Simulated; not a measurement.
# One crystal, many levels of theory: ZrS2 (2H monolayer), part 2 of 2

What gap does each level of theory give for ZrS2 (2H monolayer), and in what time?

Density functionals, hybrids and G0W0, plane waves, PAW. Known limits of the many-body steps: finite bands, screening cutoff and k mesh; no spin-orbit coupling in G0W0; screening cutoff under 40 eV in some runs; crude mesh.

So far. Step 5 (HSE06 on the 6×6×1 mesh): Over mesh and listed points the gap is 1.800 eV, from k = (0.133, 0.133, 0.000) to k = (0.400, 0.000, 0.000). The least direct gap found is 2.094 eV, at k = (0.200, 0.200, 0.000). On the 6×6×1 mesh alone the same run gives 1.894 eV, so that mesh misses an edge of HSE06: 1.894 − 1.800 = +0.094 eV. HSE06 against PBEsol: 1.800 − 0.901 = +0.899 eV, with the same mesh, files and cutoff, and both edges at the same k points.

In doubt: masses and optical values from hybrid runs of this build are listed as unsure (step 8), which bears on the screening that GW takes from such a start.

### Step 7. G0W0@PBEsol, 6×6×1 mesh, 615 empty bands, screening to 90 eV, PAW set soft_1 files

G0W0 replaces the xc potential by a self-energy built once from the orbitals of the start. Levels are corrected in the window of bands that the input names, at points of the mesh.

This step: G0W0 on PBEsol, plane waves, PAW; PAW set soft_1.

input.yaml

```yaml
crystal:
  lattice:
    - [3.5252198876, 0.0, 0.0]
    - [-1.7626099438, 3.0529299766, 0.0]
    - [0.0, 0.0, 29.5]
  atoms:
    - { symbol: Zr, position: [0.3333333333, 0.6666666667, 0.5] }
    - { symbol: S, position: [0.6666666667, 0.3333333333, 0.5531178447] }
    - { symbol: S, position: [0.6666666667, 0.3333333333, 0.4468821553] }
  periodic: [true, true, false]
kpoints:
  mp_grid: { grid: [6, 6, 1] }
hamiltonian:
  xc: pbesol
  pseudopotentials: { kind: paw, paw: { folder: soft_1 }, xc_functional: pbe }
scf:
  occupations: { method: fixed }
  convergence: { dr2_threshold: 1.0e-10 }
gw:
  n_empty_bands: 615
  ecut_chi: 90.0
  qp_bands: [v2, c2]
  qp_kpoints: band_edges
  screening: { model: contour_deformation }
```

Started as:

```bash
$ dft run input.yaml --threads 4 --pin off --max-ram 17510MiB --backend cpu --events-out ev --progress --plain --runs-dir out
```

Numbers of over 12 decimals in the logs are rounded to 6 here.

Log:

```text
[...]
Crystal: 3 atoms, lattice volume = 317.486 Å³
Basis set: ecut = 420 eV, 6153 PW (Γ)
Bands: 16, of which v1, the nominal top of the filled ones, is band 12 counted from 1 (11 counted from 0)
Symmetry: 12 space group operations
[...]
k-points: 7 of 36 (time reversal used)
[...]
3    14     -2.6535   -11.4719    -5.8658   -18.2830  0.7150    -1.5974    -1.7082  root ?
[...]
6    11     -8.3230   -17.7580     2.5832   -14.5646  0.6639    -8.9606    -8.9331  root
     6    12     -7.4526   -18.2654     2.2426   -15.4354  0.6835    -8.0625    -8.0400  root
     6    13     -5.2565   -10.0752    -4.6029   -15.4336  0.7101    -4.4608    -4.5011  root
     6    14     -3.7121    -9.9085    -5.5825   -16.3912  0.7776    -2.7551    -2.8120  root
[key lines of the parts left out:]
SCF converged after 13 iterations
Free energy (F): -5902.588251 eV
Fermi energy:    -6.896904 eV
```

The job ended after 8.5 min (4 threads of Arm Neoverse V1, shared host; peak memory 6.8 GiB; 33 min of CPU time).

This step gave:

```
bands summed                                    : 627
plane waves in the screening matrix             : 627
G0W0 gap over the corrected points              : 2.285 eV
k of the valence top                            : 0.1667, 0.1667, 0
k of the conduction bottom                      : 0, -0.5, 0
starting gap on the mesh                        : 0.9820 eV
Z at the valence top                            : 0.7019
Z at the conduction bottom                      : 0.7255
least direct G0W0 gap over the corrected points : 2.559 eV
```

Over all 7 irreducible mesh points the G0W0 gap is 2.285 eV, from k = (0.167, 0.167, 0.000) to k = (0.000, -0.500, 0.000). The PBEsol gap of this run on the mesh is 0.982 eV. Other states bound it: the two that bound the G0W0 gap lie 1.022 eV apart in PBEsol, so state for state the correction is 2.285 − 1.022 = +1.263 eV, while gap against gap it is 2.285 − 0.982 = +1.303 eV. The program marks 1 of the 28 corrected levels as in doubt (energies apart), neither edge state among them.

### Step 8. G0W0@HSE06, 6×6×1 mesh, 286 empty bands, screening to 54 eV, PAW set soft_1 files

This step: G0W0 on HSE06, plane waves, PAW; PAW set soft_1.

input.yaml, the sections that differ from step 7:

```yaml
hamiltonian:
  xc: hse06
  pseudopotentials: { kind: paw, paw: { folder: soft_1 } }
scf:
  occupations: { method: fixed }
gw:
  n_empty_bands: 286
  ecut_chi: 54.0
  qp_bands: [v2, c2]
  qp_kpoints: band_edges
  screening: { model: contour_deformation }
# crystal, kpoints: as in step 7
```

Log:

```text
[...]
Crystal: 3 atoms, lattice volume = 317.486 Å³
Basis set: ecut = 420 eV, 6153 PW (Γ)
Bands: 16, of which v1, the nominal top of the filled ones, is band 12 counted from 1 (11 counted from 0)
Symmetry: 12 space group operations
[...]
k-points: 7 of 36 (time reversal used)
[...]
3    14     -2.1851   -11.2284    -5.0759   -17.1271  0.8369    -1.2612    -1.3623  root ?
[...]
6    11     -9.1567   -17.8536     2.3723   -15.3265  0.7464    -9.3122    -9.3115  root
     6    12     -8.2309   -18.3266     2.1638   -16.0620  0.7507    -8.3320    -8.3317  root
     6    13     -5.0064    -9.6865    -4.0846   -14.4870  0.7706    -4.2777    -4.2906  root
     6    14     -3.2271    -9.4988    -4.9989   -15.1183  0.7294    -2.5794    -2.6065  root
[key lines of the parts left out:]
Free energy (F): -5995.690495 eV
Fermi energy:    -7.614097 eV
```

Wall time 4.6 min (4 threads); peak memory 3.8 GiB; 17 min of CPU time.

This step gave:

| Quantity | Value |
| --- | --- |
| bands summed | 298 |
| plane waves in the screening matrix | 275 |
| G0W0 gap over the corrected points | 2.672 eV |
| k of the valence top | 0.1667, 0.1667, 0 |
| k of the conduction bottom | 0, -0.5, 0 |
| starting gap on the mesh | 1.894 eV |
| Z at the valence top | 0.7647 |
| Z at the conduction bottom | 0.7833 |
| least direct G0W0 gap over the corrected points | 2.991 eV |

Over all 7 irreducible mesh points the G0W0 gap is 2.672 eV, from k = (0.167, 0.167, 0.000) to k = (0.000, -0.500, 0.000). The HSE06 gap of this run on the mesh is 1.894 eV. The two states that bound the G0W0 gap lie that far apart at the start, so the correction of the gap is 2.672 − 1.894 = +0.778 eV. G0W0@HSE06 against G0W0@PBEsol with 298 bands (a further run, in the table below): 2.672 − 2.208 = +0.464 eV, with the same mesh, files and cutoffs, and both edges at the same k points. The program marks 1 of the 28 corrected levels as in doubt (energies apart), neither edge state among them.

### Step 9. Gap and time by level

Each gap is the least one over the points named; times are wall times on shared hosts, not benchmarks. A G0W0 time includes the run's own self-consistent start. Runs with listed points see these and the mesh alone, so an edge that moves elsewhere is missed. Rows marked * are further runs, not shown as steps, whose inputs differ from the G0W0 step on the same start in the columns given; solver thresholds can differ too. Rows marked ? have an edge level that the program doubts.

```csv
level,mesh,"files, cutoff","bands summed, screening",points,gap (eV),valence top,conduction bottom,least direct gap (eV),time
PBEsol,6×6×1,"soft_1 PAW, 420 eV",-,mesh and path,0.901,"(0.133, 0.133, 0.000)","(0.400, 0.000, 0.000)",1.126,3.4 s
PBEsol+SOC,9×9×1,"soft_1 PAW, 420 eV",-,mesh and path,0.889,"(0.111, 0.111, 0.000)","(0.400, 0.000, 0.000)",1.097,25 s
r2SCAN,9×9×1,"soft_1 PAW, 500 eV",-,mesh and listed points,1.281,"(0.111, 0.111, 0.000)","(0.400, 0.000, 0.000)",1.487,7.8 s
HSE06,6×6×1,"soft_1 PAW, 420 eV",-,mesh and listed points,1.800,"(0.133, 0.133, 0.000)","(0.400, 0.000, 0.000)",2.094,59 s
PBE0,6×6×1,"soft_1 PAW, 420 eV",-,mesh and listed points,2.510,"(0.133, 0.133, 0.000)","(0.400, 0.000, 0.000)",2.822,59 s
G0W0@PBEsol*?,6×6×1,"soft_1 PAW, 420 eV","113, 27 eV",all 7 irreducible mesh points,2.222,"(0.167, 0.167, 0.000)","(0.000, -0.500, 0.000)",2.535,21 s
G0W0@PBEsol*,6×6×1,"soft_1 PAW, 420 eV","298, 54 eV",all 7 irreducible mesh points,2.208,"(0.167, 0.167, 0.000)","(0.000, -0.500, 0.000)",2.489,1.7 min
G0W0@PBEsol,6×6×1,"soft_1 PAW, 420 eV","627, 90 eV",all 7 irreducible mesh points,2.285,"(0.167, 0.167, 0.000)","(0.000, -0.500, 0.000)",2.559,8.5 min
G0W0@PBEsol*,9×9×1,"soft_1 PAW, 420 eV","298, 54 eV",all 12 irreducible mesh points,2.181,"(0.111, 0.111, 0.000)","(0.000, 0.444, 0.000)",2.535,5.6 min
G0W0@PBEsol*,3×3×1,"soft_1 PAW, 420 eV","298, 54 eV",all 3 irreducible mesh points,2.301,"(0.000, 0.333, 0.000)","(0.000, 0.333, 0.000)",2.301,28 s
G0W0@HSE06,6×6×1,"soft_1 PAW, 420 eV","298, 54 eV",all 7 irreducible mesh points,2.672,"(0.167, 0.167, 0.000)","(0.000, -0.500, 0.000)",2.991,4.6 min
```

### Step 10. Summary of results

```yaml
pbesol_over_mesh_and_path: 0.901 eV
pbesol_soc_over_mesh_and_path: 0.889 eV
r2scan_over_mesh_and_listed_points: 1.281 eV
hse06_over_mesh_and_listed_points: 1.800 eV
pbe0_over_mesh_and_listed_points: 2.510 eV
g0w0_pbesol_627_bands_6x6x1_over_all_7_irreducible_mesh_points: 2.285 eV
g0w0_hse06_over_all_7_irreducible_mesh_points: 2.672 eV
known_limits: finite bands, screening cutoff and k mesh; no spin-orbit coupling in G0W0; screening cutoff under 40 eV in some runs; crude mesh
```

What this shows: The rows run from 0.889 eV (PBEsol+SOC) to 2.672 eV (G0W0@HSE06). They differ in mesh, plane-wave cutoff, bands and screening cutoff of G0W0 and the points over which the gap was sought as well as in level, so only pairs that share these are like for like. HSE06 against PBEsol: 1.800 − 0.901 = +0.899 eV, with the same mesh, files and cutoff, and both edges at the same k points. PBE0 against HSE06: 2.510 − 1.800 = +0.710 eV, with the same mesh, files and cutoff, and both edges at the same k points. G0W0@HSE06 against G0W0@PBEsol with 298 bands: 2.672 − 2.208 = +0.464 eV, with the same mesh, files and cutoffs, and both edges at the same k points. G0W0@PBEsol (627 bands, 6×6×1) moves the gap of its own start on the mesh by 2.285 − 0.982 = +1.303 eV, with other states at the edges (they lie 1.022 eV apart at the start). Over mesh and path, PBEsol puts the valence top at k = (0.133, 0.133, 0.000) and conduction bottom at k = (0.400, 0.000, 0.000), where no G0W0 correction was computed. The G0W0 gap over the whole zone is therefore not known from this run; at its settings it can only be equal to or under the 2.285 eV found, and no correction is carried over from another point. For the start itself the gap is 0.901 eV over mesh and path and 0.982 eV on the mesh of the G0W0 run. G0W0@HSE06 moves the gap of its own start on the mesh by 2.672 − 1.894 = +0.778 eV, between the same two levels. Over mesh and listed points, HSE06 puts the valence top at k = (0.133, 0.133, 0.000) and conduction bottom at k = (0.400, 0.000, 0.000), where no G0W0 correction was computed. The G0W0 gap over the whole zone is therefore not known from this run; at its settings it can only be equal to or under the 2.672 eV found, and no correction is carried over from another point. For the start itself the gap is 1.800 eV over mesh and listed points and 1.894 eV on the mesh of the G0W0 run. What spin-orbit coupling does to the G0W0 levels was not computed, so no sum with the G0W0 gap is formed. For G0W0@PBEsol: from 113 bands and 27 eV to 627 bands and 90 eV the gap moves by 2.285 − 2.222 = +0.063 eV (rung by rung 2.222, 2.208, 2.285 eV); bands and screening cutoff rise together, so their parts are not told apart. An edge row is in doubt in the run with 113 bands, so no limit is drawn and it is not known. The other G0W0 rows are shown at one basis each (298 bands), so their distance from the limit is not known here. With the 9×9×1 mesh in place of the 6×6×1 mesh and all else as in the G0W0@PBEsol row with 298 bands, the gap differs by 2.181 − 2.208 = −0.027 eV, and that of the start by 0.933 − 0.982 = −0.049 eV; an edge lies at another k point, so this need not be the shift of one pair of states. With the 3×3×1 mesh in place of the 6×6×1 mesh and all else as in the G0W0@PBEsol row with 298 bands, the gap differs by 2.301 − 2.208 = +0.093 eV, and that of the start by 1.243 − 0.982 = +0.261 eV; an edge lies at another k point, so this need not be the shift of one pair of states. For G0W0@PBEsol (627 bands, 6×6×1): the program marks 1 of the 28 corrected levels as in doubt (energies apart), neither edge state among them. For G0W0@HSE06: the program marks 1 of the 28 corrected levels as in doubt (energies apart), neither edge state among them. The G0W0 runs are scalar-relativistic. G0W0 is shown with one set of atomic data (soft_1 PAW), so the error from the files is not known here. A screening cutoff under 40 eV is crude: G0W0@PBEsol with 113 bands at 27 eV. The 3×3×1 mesh is crude for this cell: the images of its supercell lie only 11 Å apart. Failed or unusable runs of this series, left out of the table: G0W0@PBEsol (6×6×1 mesh, soft_1 PAW files, 420 eV, 1130 empty bands) reached its time limit after 25 min.

[Paths, hosts, dates, memory and timing lines, banners, echoed tables and standing remarks are left out of the program output.]

[Logs are printed without paths, hosts, clocks, repeated set-up lines and the standing remarks that a program may print on its own settings, such as how far it seeks lower states.]

[Runs of the session that timed out or met a known fault of the program may be left out.]

[Cells called generated may have been cut or substituted from an entry of the Crystallography Open Database or the Materials Project.]

[Hosts, paths, dates, database ids (printed as entryN), source tags and the programs' standing remarks are cut or masked in the printed files.]
